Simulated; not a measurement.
# Calculated records

```
Sc2NS2 MXene monolayer in a perpendicular field
1.0
     3.29326    0.00000    0.00000
    -1.64663    2.85204    0.00000
     0.00000    0.00000   23.87863
S Sc N
2 2 1
Direct
  0.33333 0.66667 0.37691
  0.66667 0.33333 0.62309
  0.66667 0.33333 0.44686
  0.33333 0.66667 0.55314
  0.00000 0.00000 0.50000
# method: plane-wave DFT, PBE-D3(BJ), built-in PAW (and 3 further levels or steps)
# program: unnamed code
# settings of one run: cutoff 420 eV, 18×18×1 k-mesh, smearing width 0.02585 eV, 1 layers, stack Sc2NS2 MXene monolayer
# cost: 10 runs, 77 s in all on 4 threads of AMD EPYC 9R45, shared host (the runs of this entry)
# notes: The program’s warnings: xc potential rough in thin density. There is no gap over 0.03 eV, with or without the field. The first relaxation ran with spin and lost its moment, and the later runs have none; other magnetic states were not tried. The MXene’s terminations sit over the metal atoms of its far layer; the site over carbon or nitrogen, which some compounds prefer, was not run.
# gap without field: none
# work function, upper face: 6.78 eV
# equivalent conductor thickness, atoms held: 7.80 Å
# equivalent conductor thickness, atoms relaxed: 7.84 Å
```

[Logs are printed without paths, hosts, clocks, repeated set-up lines and the standing remarks that a program may print on its own settings, such as how far it seeks lower states.]

[Hosts, paths, dates, database ids (printed as entryN), source tags and the programs' standing remarks are cut or masked in the printed files.]

[Maps of the electrostatic potential energy from the program leave out the sawtooth potential of an applied field or a dipole correction, so their vacuum need not be flat; planar profiles and work functions include it.]
